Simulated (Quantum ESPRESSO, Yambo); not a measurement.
A series of runs on GaN (honeycomb monolayer).

The cell holds 2 atoms: 1 Ga and 1 N. Its edges and angles: a = 3.214 Å, b = 3.214 Å, c = 14.000 Å, α = 90.0°, β = 90.0°, γ = 120.0°. Vacuum lies along c.

```
Ga N
1.0
     3.21373    0.00000    0.00000
    -1.60687    2.78318    0.00000
     0.00000    0.00000   14.00000
Ga N
1 1
Cartesian
  0.0000 1.8555 7.0006
  1.6069 0.9277 6.9994
```

The structure was relaxed with PBE. The runs that relaxed it are not among those shown.

Binding of the lowest exciton below the direct gap on several meshes. Program: Yambo 5.3.0.

```tsv
run	100 / in-plane k points	binding (eV)
27×27×1	0.1372	1.144
21×21×1	0.2268	1.139
18×18×1	0.3086	1.141
15×15×1	0.4444	1.153
12×12×1	0.6944	1.205
6×6×1	2.778	1.654
```

Question: Fit the values against 100 / in-plane k points by a straight line and predict the withheld run, 9×9×1 (100 / in-plane k points = 1.235). How good is the prediction?

Least squares: the means are x = 0.7649 and y = 1.240 eV; Σ(x − x̄)(y − ȳ) = 1.023 and Σ(x − x̄)² = 5.051, so the slope is 0.2026.

binding: 1.085 +0.2026 x eV, with an r.m.s. residual of 0.018 eV. It predicts 1.335 eV; the run gave 1.352 eV, a miss of +0.017 eV, 3 % of the range of the series. The prediction is good.

With all rows in place the slope between neighbours lies between -0.05511 and +0.2718, so the series is no line and its intercept is not to be trusted.

Limits: not at the basis limit; no spin-orbit coupling.

Measured cost of this study's runs, whether or not they are used above (PBE, GaN, 2 atoms, cutoff 104 Ry), on shared hosts:

| program | run | k-mesh | bands | hardware | wall time |
| --- | --- | --- | --- | --- | --- |
| Quantum ESPRESSO's pw.x | SCF | 12×12×1 | – | 8 MPI ranks of Intel Xeon 6975P-C (Granite Rapids) | 22 s |
| Quantum ESPRESSO's pw.x | states at fixed density | 9×9×1 | 27 | 8 MPI ranks of Intel Xeon 6975P-C (Granite Rapids) | 5.1 s |
| Quantum ESPRESSO's pw.x | states at fixed density | 12×12×1 | 27 | 8 MPI ranks of Intel Xeon 6975P-C (Granite Rapids) | 7.5 s |
| Quantum ESPRESSO's pw.x | states at fixed density | 15×15×1 | 27 | 8 MPI ranks of Intel Xeon 6975P-C (Granite Rapids) | 10 s |
| Quantum ESPRESSO's pw.x | states at fixed density | 18×18×1 | 27 | 8 MPI ranks of Intel Xeon 6975P-C (Granite Rapids) | 13 s |
| Quantum ESPRESSO's pw.x | states at fixed density | 21×21×1 | 27 | 8 MPI ranks of Intel Xeon 6975P-C (Granite Rapids) | 14 s |
| Quantum ESPRESSO's pw.x | states at fixed density | 27×27×1 | 27 | 8 MPI ranks of Intel Xeon 6975P-C (Granite Rapids) | 21 s |

Each time is that of one step. Some steps read the files of earlier runs, which need not all be listed here.

[Paths, hosts, dates, memory and timing lines, banners, echoed tables and standing remarks are left out of the program output.]

[Logs are printed without paths, hosts, clocks, repeated set-up lines and the standing remarks that a program may print on its own settings, such as how far it seeks lower states.]

[Runs of the session that timed out or met a known fault of the program may be left out.]

[Hosts, paths, dates, database ids (printed as entryN), source tags and the programs' standing remarks are cut or masked in the printed files.]

[This study's Quantum ESPRESSO runs used version 7.5.]
